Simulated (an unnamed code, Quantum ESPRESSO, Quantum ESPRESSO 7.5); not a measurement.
**Work function of K(110), 5 layers, one monolayer of H on top sites**

How much energy does it take to lift an electron out of K(110), 5 layers, one monolayer of H on top sites, and how far do the settings matter?

Method: plane-wave DFT, PBE, GBRV ultrasoft pseudopotentials (geometry and cross-check by the unnamed code with PAW datasets; geometry under PBE), in Quantum ESPRESSO 7.5.

### Step 1. The structure

The cell holds 6 atoms: 5 K and 1 H. Its edges and angles: a = 4.529 Å, b = 4.529 Å, c = 33.793 Å, α = 90.0°, β = 90.0°, γ = 70.5°. It derives from K. Vacuum lies along c.

### Step 2. Relaxation with the unnamed code

The geometry comes first, from a plane-wave PAW code, so that the later runs on this slab share one structure.

input.yaml reads:

```yaml
crystal:
  lattice:
    - [3.6981684656, -2.615, 0.0]
    - [3.6981684656, 2.615, 0.0]
    - [0.0, 0.0, 33.7926738624]
  atoms:
    - { symbol: K, position: [0.0, 0.0, 0.2456153672] }
    - { symbol: K, position: [0.5, 0.5, 0.3550523559] }
    - { symbol: K, position: [0.0, 0.0, 0.4644893445] }
    - { symbol: K, position: [0.5, 0.5, 0.5739263331] }
    - { symbol: K, position: [0.0, 0.0, 0.6833633218] }
    - { symbol: H, position: [0.0, 0.0, 0.7526091] }
kpoints:
  mp_grid: { grid: [6, 6, 1] }
hamiltonian:
  xc: pbe
scf:
  occupations: { method: fermi_dirac, width: 0.1 }
  convergence: { dr2_threshold: 1.0e-08 }
efield:
  axis: 3
  dipole_correction: true
  ramp_position: 0.97
  ramp_width: 0.04
relax:
  f_tol: 0.01
  constraints: [{ sites: [0, 1, 2] }]
output:
  write_potential: true
  write_density: true
  volumetric_format: npy
```

Launch:

```console
dft run input.yaml --threads 4 --pin off --max-ram 8192MiB --backend cpu --events-out ev --progress --plain --runs-dir out
```

Numbers of over 12 decimals in the logs are rounded to 6 here.

The log of the run:

```text
Engine: dft, aarch64-unknown-linux-gnu
Pseudopotentials: kind: paw
Pseudopotential: K, paw, valence charge 9, recommended cutoff 420 eV (normal), K.paw
Pseudopotential: H, paw, valence charge 1, recommended cutoff 420 eV (normal), H.paw
Functional definition: PBE
  parameter kappa = 0.804
  parameter beta = 0.066725
  exchange = pbe_x(kappa = kappa, mu = beta*pi^2/3)
  correlation = pbe_c(beta = beta)
Crystal: 6 atoms, lattice volume = 653.598 Å³
Basis set: ecut = 420 eV, 12849 PW (Γ), exchange–correlation on 64×64×480 points (8 copies of the dense FFT grid, shifted against one another)
Bands: 29, of which v1, the nominal top of the filled ones, is band 23 counted from 1 (22 counted from 0)
Symmetry: 4 space group operations
Space group: Cmm2 (ITA 35), of the structure as read, at distance tolerance 8.7e-5 Å
k-points: 13 of 36
Non-local potential: K, projectors of the file, l = 0: 3, l = 1: 2, l = 2: 2
Non-local potential: H, projectors of the file, l = 0: 2, l = 1: 1
PAW form: soft (Blöchl's): semilocal exchange-correlation on the pseudo side does not see the compensation charge
PAW one-centre angular grid: K, 110 points (default); XC on 64 Gauss nodes
PAW one-centre angular grid: H, 110 points (default); XC on 64 Gauss nodes
Initial density: superposition of atomic densities (neutral atoms: chi_scale 0, normalization atom), corrected by the library's trained network
Initial wavefunctions: pseudopotential atomic-orbital guess
Functional: x = pbe(κ = 0.804, μ = 0.219515), c = pbe(β = 0.066725)
SCF iter   1: F=—  HF=-7703.060611 eV  |F-HF|=—  |Δ(HF+E_count)|=         —  Δρ=1.01e-2  dr2=7.62e0  ethr=1.77e-3  p=-0.520 e·Å  D=-1.44e-1 V/Å  ΔV_dip=4.87 eV  dr2_dipole=3.45e0  V_vac-E_F(+/−)=7.36/2.49 eV  ⟨swp⟩=11.5  Hψ=2147  notcnv=0
efield: sawtooth ramp at fractional position 0.9700 (set: `efield.ramp_position`, or a place that a band, a saddle search or an elastic batch's reference lends), width 0.0400; the density the first Hamiltonian is built on has a dipole p = -0.520 e·Å; the dipole correction subtracts the counter field D = -1.44e-1 V/Å, which shifts the + side's vacuum level by +4.87 eV against the − side's; the planar-averaged density in the ramp window peaks in size at 1.3e-5 e/Å³
preconditioner: auto → LDOS  [metal: Δε(μ)=0.084 eV  Ē_g=1.796 eV  σ=0.100 eV  W_gap=0.21  n_scr=72 (ndim 8)  ℏωp=3.6 eV  f_vac=0.398  D(μ)=6.50/eV (n_scr^D=14)  β→1.0]
SCF iter   2: F=—  HF=-7702.889921 eV  |F-HF|=—  |Δ(HF+E_count)|=   1.71e-1  Δρ=1.26e-3  dr2=3.88e-2  ethr=1.77e-3  p=-0.468 e·Å  D=-1.30e-1 V/Å  ΔV_dip=4.38 eV  dr2_dipole=2.76e-2  V_vac-E_F(+/−)=6.80/2.42 eV  ⟨swp⟩=1.8  Hψ=503  notcnv=0
SCF iter   3: F=—  HF=-7702.917695 eV  |F-HF|=—  |Δ(HF+E_count)|=   2.78e-2  Δρ=5.83e-4  dr2=7.48e-3  ethr=8.43e-5  p=-0.457 e·Å  D=-1.26e-1 V/Å  ΔV_dip=4.27 eV  dr2_dipole=2.64e-3  V_vac-E_F(+/−)=6.70/2.43 eV  ⟨swp⟩=2.1  Hψ=494  notcnv=0
SCF iter   4: F=—  HF=-7702.919260 eV  |F-HF|=—  |Δ(HF+E_count)|=   1.57e-3  Δρ=4.49e-4  dr2=2.93e-3  ethr=1.63e-5  p=-0.455 e·Å  D=-1.26e-1 V/Å  ΔV_dip=4.25 eV  dr2_dipole=1.14e-4  V_vac-E_F(+/−)=6.66/2.41 eV  ⟨swp⟩=2.4  Hψ=590  notcnv=0
SCF iter   5: F=—  HF=-7702.919249 eV  |F-HF|=—  |Δ(HF+E_count)|=   1.09e-5  Δρ=1.03e-4  dr2=1.21e-4  ethr=6.38e-6  p=-0.452 e·Å  D=-1.25e-1 V/Å  ΔV_dip=4.23 eV  dr2_dipole=5.03e-5  V_vac-E_F(+/−)=6.64/2.40 eV  ⟨swp⟩=2.3  Hψ=531  notcnv=0
SCF iter   6: F=—  HF=-7702.919293 eV  |F-HF|=—  |Δ(HF+E_count)|=   4.41e-5  Δρ=3.14e-5  dr2=3.35e-5  ethr=2.63e-7  p=-0.451 e·Å  D=-1.25e-1 V/Å  ΔV_dip=4.22 eV  dr2_dipole=1.86e-5  V_vac-E_F(+/−)=6.63/2.40 eV  ⟨swp⟩=2.0  Hψ=470  notcnv=0
SCF iter   7: F=—  HF=-7702.919310 eV  |F-HF|=—  |Δ(HF+E_count)|=   1.62e-5  Δρ=1.79e-5  dr2=5.04e-6  ethr=7.28e-8  p=-0.451 e·Å  D=-1.25e-1 V/Å  ΔV_dip=4.22 eV  dr2_dipole=2.65e-6  V_vac-E_F(+/−)=6.63/2.41 eV  ⟨swp⟩=2.0  Hψ=391  notcnv=0
SCF iter   8: F=—  HF=-7702.919353 eV  |F-HF|=—  |Δ(HF+E_count)|=   4.32e-5  Δρ=5.73e-6  dr2=3.91e-7  ethr=1.10e-8  p=-0.451 e·Å  D=-1.25e-1 V/Å  ΔV_dip=4.22 eV  dr2_dipole=6.86e-8  V_vac-E_F(+/−)=6.63/2.41 eV  ⟨swp⟩=2.1  Hψ=478  notcnv=0
SCF iter   9: F=—  HF=-7702.919354 eV  |F-HF|=—  |Δ(HF+E_count)|=   9.79e-7  Δρ=2.82e-6  dr2=1.11e-7  ethr=8.50e-10  p=-0.451 e·Å  D=-1.25e-1 V/Å  ΔV_dip=4.22 eV  dr2_dipole=3.49e-8  V_vac-E_F(+/−)=6.63/2.41 eV  ⟨swp⟩=3.0  Hψ=651  notcnv=0
SCF iter  10: F=—  HF=-7702.919354 eV  |F-HF|=—  |Δ(HF+E_count)|=   2.72e-8  Δρ=1.19e-6  dr2=2.25e-8  ethr=2.42e-10  p=-0.451 e·Å  D=-1.25e-1 V/Å  ΔV_dip=4.22 eV  dr2_dipole=7.29e-9  V_vac-E_F(+/−)=6.63/2.41 eV  ⟨swp⟩=2.8  Hψ=614  notcnv=0
SCF iter  11: F=-7702.919354 eV  HF=-7702.919354 eV  |F-HF|=6.40e-10  |Δ(HF+E_count)|=   6.19e-9  Δρ=3.02e-7  dr2=1.44e-9  ethr=2.17e-11  p=-0.451 e·Å  D=-1.25e-1 V/Å  ΔV_dip=4.22 eV  dr2_dipole=3.29e-11  V_vac-E_F(+/−)=6.63/2.41 eV  ⟨swp⟩=9.9  Hψ=2355  notcnv=0
SCF 1 converged in 11 iterations: F = -7702.919354 eV  dr2 = 1.44e-9
  greatest PAW one-centre occupation: 0.988 electrons in one spin orbital (limit 2), on the K atom at site 3 (counted from 0), in its partial waves of l = 0
relax step   1: F+E_penalty+E_count = -7702.91935389 eV  Δ(F+E_penalty+E_count) = +0.000e0 eV  max|allowed force component| = 2.805e-1 eV/Å  Δτ_max = 0.0000 Å  (11 SCF iters, accepted)
Initial density: handed on by an earlier stage of this run
Initial wavefunctions: those handed on with the density
iter 1 solved again at ethr=3.48e-4 eV; its pass at ethr=3.10e-3 eV (dr2=1.60e-1 eV) is discarded
SCF iter   1: F=—  HF=-7702.937401 eV  |F-HF|=—  |Δ(HF+E_count)|=         —  Δρ=1.98e-3  dr2=1.77e-1  ethr=3.48e-4  p=-0.451 e·Å  D=-1.25e-1 V/Å  ΔV_dip=4.22 eV  dr2_dipole=1.06e-1  V_vac-E_F(+/−)=6.65/2.43 eV  ⟨swp⟩=1.0  Hψ=1152  notcnv=0
efield: sawtooth ramp at fractional position 0.9700 (set: `efield.ramp_position`, or a place that a band, a saddle search or an elastic batch's reference lends), width 0.0400; the density the first Hamiltonian is built on has a dipole p = -0.451 e·Å; the dipole correction subtracts the counter field D = -1.25e-1 V/Å, which shifts the + side's vacuum level by +4.22 eV against the − side's; the planar-averaged density in the ramp window peaks in size at 2.5e-6 e/Å³
eigensolver tolerance schedule calibrated: the retry pair's looser diagonalisation under-reported the residual by θ = 0.10 (0.10/decade); ethr = c·dr2/N_el runs at the constant in force after the calibration composes with the one it found (an armed cap, an earlier calibration), c = 9.5e-2
[...]
SCF iter   9: F=-7702.935287 eV  HF=-7702.935287 eV  |F-HF|=2.59e-9  |Δ(HF+E_count)|=   7.49e-9  Δρ=6.15e-7  dr2=7.98e-9  ethr=2.17e-11  p=-0.449 e·Å  D=-1.24e-1 V/Å  ΔV_dip=4.20 eV  dr2_dipole=1.71e-9  V_vac-E_F(+/−)=6.61/2.41 eV  ⟨swp⟩=8.2  Hψ=2395  notcnv=0
SCF 3 converged in 9 iterations: F = -7702.935287 eV  dr2 = 7.98e-9
relax step   3: F+E_penalty+E_count = -7702.93528694 eV  Δ(F+E_penalty+E_count) = -2.144e-3 eV  max|allowed force component| = 2.103e-2 eV/Å  Δτ_max = 0.0656 Å  (9 SCF iters, accepted)
[...]
relax step   4: F+E_penalty+E_count = -7702.93658342 eV  Δ(F+E_penalty+E_count) = -1.296e-3 eV  max|allowed force component| = 2.375e-2 eV/Å  Δτ_max = 0.0985 Å  (10 SCF iters, accepted)
[...]
relax step   5: F+E_penalty+E_count = -7702.93776202 eV  Δ(F+E_penalty+E_count) = -1.179e-3 eV  max|allowed force component| = 1.753e-2 eV/Å  Δτ_max = 0.0711 Å  (10 SCF iters, accepted)
SCF iter   1: F=—  HF=-7702.939215 eV  |F-HF|=—  |Δ(HF+E_count)|=         —  Δρ=7.01e-4  dr2=3.80e-2  ethr=5.96e-4  p=-0.450 e·Å  D=-1.24e-1 V/Å  ΔV_dip=4.21 eV  dr2_dipole=3.14e-2  V_vac-E_F(+/−)=6.60/2.39 eV  ⟨swp⟩=3.0  Hψ=746  notcnv=0
efield: sawtooth ramp at fractional position 0.9700 (set: `efield.ramp_position`, or a place that a band, a saddle search or an elastic batch's reference lends), width 0.0400; the density the first Hamiltonian is built on has a dipole p = -0.450 e·Å; the dipole correction subtracts the counter field D = -1.24e-1 V/Å, which shifts the + side's vacuum level by +4.21 eV against the − side's; the planar-averaged density in the ramp window peaks in size at 2.5e-6 e/Å³
preconditioner: auto → LDOS  [metal: Δε(μ)=0.105 eV  Ē_g=1.842 eV  σ=0.100 eV  W_gap=0.26  n_scr=72 (ndim 8)  ℏωp=3.6 eV  f_vac=0.397  D(μ)=5.42/eV (n_scr^D=12)  β→1.0]
SCF iter   2: F=—  HF=-7702.937942 eV  |F-HF|=—  |Δ(HF+E_count)|=   1.27e-3  Δρ=5.05e-4  dr2=6.02e-3  ethr=8.27e-5  p=-0.447 e·Å  D=-1.24e-1 V/Å  ΔV_dip=4.18 eV  dr2_dipole=4.67e-3  V_vac-E_F(+/−)=6.60/2.41 eV  ⟨swp⟩=2.0  Hψ=499  notcnv=0
SCF iter   3: F=—  HF=-7702.937840 eV  |F-HF|=—  |Δ(HF+E_count)|=   1.02e-4  Δρ=2.38e-4  dr2=7.43e-4  ethr=1.31e-5  p=-0.449 e·Å  D=-1.24e-1 V/Å  ΔV_dip=4.20 eV  dr2_dipole=3.29e-4  V_vac-E_F(+/−)=6.60/2.41 eV  ⟨swp⟩=2.0  Hψ=416  notcnv=0
SCF iter   4: F=—  HF=-7702.937965 eV  |F-HF|=—  |Δ(HF+E_count)|=   1.25e-4  Δρ=2.14e-4  dr2=5.91e-4  ethr=1.62e-6  p=-0.449 e·Å  D=-1.24e-1 V/Å  ΔV_dip=4.20 eV  dr2_dipole=1.58e-4  V_vac-E_F(+/−)=6.61/2.40 eV  ⟨swp⟩=2.0  Hψ=454  notcnv=0
SCF iter   5: F=—  HF=-7702.937961 eV  |F-HF|=—  |Δ(HF+E_count)|=   4.03e-6  Δρ=2.79e-5  dr2=1.06e-5  ethr=1.29e-6  p=-0.450 e·Å  D=-1.25e-1 V/Å  ΔV_dip=4.21 eV  dr2_dipole=4.62e-6  V_vac-E_F(+/−)=6.61/2.40 eV  ⟨swp⟩=2.0  Hψ=453  notcnv=0
SCF iter   6: F=—  HF=-7702.937988 eV  |F-HF|=—  |Δ(HF+E_count)|=   2.71e-5  Δρ=1.22e-5  dr2=1.39e-6  ethr=2.31e-8  p=-0.450 e·Å  D=-1.25e-1 V/Å  ΔV_dip=4.21 eV  dr2_dipole=2.13e-7  V_vac-E_F(+/−)=6.61/2.40 eV  ⟨swp⟩=2.1  Hψ=652  notcnv=0
SCF iter   7: F=—  HF=-7702.938033 eV  |F-HF|=—  |Δ(HF+E_count)|=   4.52e-5  Δρ=3.86e-6  dr2=3.13e-7  ethr=3.03e-9  p=-0.450 e·Å  D=-1.25e-1 V/Å  ΔV_dip=4.21 eV  dr2_dipole=1.36e-7  V_vac-E_F(+/−)=6.61/2.40 eV  ⟨swp⟩=2.0  Hψ=629  notcnv=0
SCF iter   8: F=—  HF=-7702.938033 eV  |F-HF|=—  |Δ(HF+E_count)|=   3.60e-9  Δρ=2.54e-6  dr2=8.66e-8  ethr=6.81e-10  p=-0.450 e·Å  D=-1.25e-1 V/Å  ΔV_dip=4.21 eV  dr2_dipole=3.06e-8  V_vac-E_F(+/−)=6.61/2.40 eV  ⟨swp⟩=2.2  Hψ=578  notcnv=0
SCF iter   9: F=—  HF=-7702.938033 eV  |F-HF|=—  |Δ(HF+E_count)|=   9.78e-9  Δρ=8.27e-7  dr2=2.37e-8  ethr=1.88e-10  p=-0.450 e·Å  D=-1.25e-1 V/Å  ΔV_dip=4.21 eV  dr2_dipole=1.30e-8  V_vac-E_F(+/−)=6.61/2.40 eV  ⟨swp⟩=2.0  Hψ=432  notcnv=0
SCF iter  10: F=-7702.938033 eV  HF=-7702.938033 eV  |F-HF|=2.82e-11  |Δ(HF+E_count)|=   8.78e-9  Δρ=1.87e-7  dr2=1.21e-9  ethr=2.17e-11  p=-0.450 e·Å  D=-1.25e-1 V/Å  ΔV_dip=4.21 eV  dr2_dipole=4.38e-10  V_vac-E_F(+/−)=6.61/2.40 eV  ⟨swp⟩=9.5  Hψ=2087  notcnv=0
SCF 6 converged in 10 iterations: F = -7702.938033 eV  dr2 = 1.21e-9
relax step   6: F+E_penalty+E_count = -7702.93803288 eV  Δ(F+E_penalty+E_count) = -2.709e-4 eV  max|allowed force component| = 3.089e-3 eV/Å  Δτ_max = 0.0545 Å  (10 SCF iters, accepted)
NSCF: frozen V_eff on 13 k-points
the band table was solved once a step of the walk had ended and its energy, with any forces and stress, was formed, with the checks that follow a solve (2063 applications of the Hamiltonian). They found nothing against the state; the energy, forces and stress were not computed again (output.eigenvalues in the input reference)
WARN: The output density's exchange-correlation potential varies sharply where the density is thin. Do not read a vacuum level from v_tot or v_xc, or from such a field of the output density. On a cell that repeats whose density bears no net charge and no dipole along the vacuum's axis use v_es (v_loc + v_h of the components); under efield.dipole_correction with no amplitude use v_es + v_field, which holds any externa [...]
SCF converged after 10 iterations
Free energy (F): -7702.938033 eV
Harris-Foulkes:  -7702.938033 eV  (|F-HF|=2.82e-11)
Internal energy: -7702.763710 eV  (E = F + TS)
E sigma→0 (E₀):  -7702.850871 eV
Entropy (-TS):   -0.174323 eV (-29.054 meV/atom)
Fermi energy:    -1.062574 eV
Dipole field:    D = -0.124536 V/Å  (p = -0.449827 e·Å, saw-weighted, corrected)
Work function:   Φ+ = 6.6128 eV   Φ− = 2.4043 eV
Levels:          The Fermi level and band energies are counted from a zero that moves with the ramp; work functions are not
--- Per-component energies (eV) ---
  E_band       = -837.675113
  E_kinetic    = 1273.862631
  E_local      = -14428.596018  (includes V_loc(G=0)·N_el)
  E_nonlocal   = 66.222569
  E_hartree    = 6612.462912
  E_xc         = -677.068107
  E_vxc        = -825.824979  (∫ρ·V_xc dr)
  E_paw        = -3909.720754  (= ΣΔE_a)
  E_vpaw       = -145.099731  (= ΣTr[D̂ρ^β])
  E_aug_tail   = -0.001031  (compensation charges beyond the density's cutoff)
  E_efield     = 0.028010  (sawtooth field / dipole correction)
  E_vefield    = -3.167002  (∫n·V_field dr)
  E_ewald      = 3360.046078
  E_smearing   = -0.174323  (= −TS)
  E_closure    = -0.000000  (closes the sum)
  Σ components = -7702.938033   (vs F -7702.938033, Δ=0.00e0)
--- Forces (eV/Å), atoms counted from 1 ---
  atom   1  K     -0.00000000     0.00000000    -0.01016229
  atom   2  K     -0.00000000     0.00000000    -0.00439755
  atom   3  K      0.00000000     0.00000000     0.01387768
  atom   4  K      0.00000000     0.00000000     0.00006063
  atom   5  K     -0.00000000     0.00000000    -0.00246865
  atom   6  H      0.00000000     0.00000000     0.00308946
  max |Σ_I F_I| component: 7.25e-7 eV/Å
--- Band table (eV; the first three rows and the last of 13) ---
  k-point 0: bands = [... 19 lower, -15.7774, -3.1448, -2.8346, -2.3562, -1.8307, -1.3718, -0.7178, -0.0543, ... 2 higher]
  k-point 1: bands = [... 19 lower, -15.7759, -2.8844, -2.5819, -2.1211, -1.6458, -1.1951, -0.5444, 0.1415, ... 2 higher]
  k-point 2: bands = [... 19 lower, -15.7729, -2.1394, -1.8703, -1.5273, -1.1930, -0.6548, -0.0247, 0.3053, ... 2 higher]
  k-point 12: bands = [... 19 lower, -15.7671, -1.1369, -0.4898, -0.3034, -0.1564, -0.1352, 0.1361, 0.2827, ... 2 higher]
--- Relaxed structure (6 steps of the walk, 6 accepted, 0 SCFs on fresh bases) ---
  F+E_penalty+E_count = -7702.93803288 eV   max|allowed force component| = 3.089e-3 eV/Å
  atoms:
    - { symbol: K, position: [0.0, 0.0, 0.245615] }
    - { symbol: K, position: [0.5, 0.5, 0.3550523559] }
    - { symbol: K, position: [0.0, 0.0, 0.464489] }
    - { symbol: K, position: [0.5, 0.5, 0.576720] }
    - { symbol: K, position: [7.406081886729329e-18, 7.406081886729329e-18, 0.693097] }
    - { symbol: H, position: [5.155983943999838e-18, 5.155983943999838e-18, 0.759386] }
```

The job ended after 28 s (4 threads of Arm Neoverse V2, shared host; peak memory 0.9 GiB).

Step by step:

```tsv
step	energy less that of the first step (eV)	largest force component (eV/Å)
1	0.0000	0.2805
2	-0.0138	0.0626
3	-0.0159	0.0210
4	-0.0172	0.0237
5	-0.0184	0.0175
6	-0.0187	0.0031
```

The atoms that moved most (Å):

```tsv
atom	dx	dy	dz	length
K5	0.000	0.000	0.329	0.329
H6	0.000	0.000	0.229	0.229
K4	0.000	0.000	0.094	0.094
```

Final coordinates:

```xyz
6
Lattice="3.6982 -2.6150 0.0000 3.6982 2.6150 0.0000 0.0000 0.0000 33.7927" Properties=species:S:1:pos:R:3
K     0.0000    0.0000    8.3000
K     3.6982    0.0000   11.9982
K     0.0000    0.0000   15.6963
K     3.6982    0.0000   19.4889
K     0.0000    0.0000   23.4216
H     0.0000    0.0000   25.6617
```

The relaxation lowers the energy by 3 meV an atom. Held were the atoms numbered 1, 2 and 3; the forces quoted are those on the free ones.

This step gave:

```
free energy                     : -7702.9380 eV
energy at zero smearing         : -7702.8509 eV
smearing term TS                : 0.1743 eV
Fermi energy                    : -1.063 eV
symmetry operations             : 4
work function of the upper face : 6.613 eV
work function of the lower face : 2.404 eV
dipole along the normal         : -0.4498 e·Å
```

(Continued in part 2 of 6.)

[Logs are printed without paths, hosts, clocks, repeated set-up lines and the standing remarks that a program may print on its own settings, such as how far it seeks lower states.]

[Hosts, paths, dates, database ids (printed as entryN), source tags and the programs' standing remarks are cut or masked in the printed files.]

[Maps of the electrostatic potential energy from the unnamed code leave out the sawtooth potential of an applied field or a dipole correction, so their vacuum need not be flat; planar profiles and work functions include it.]
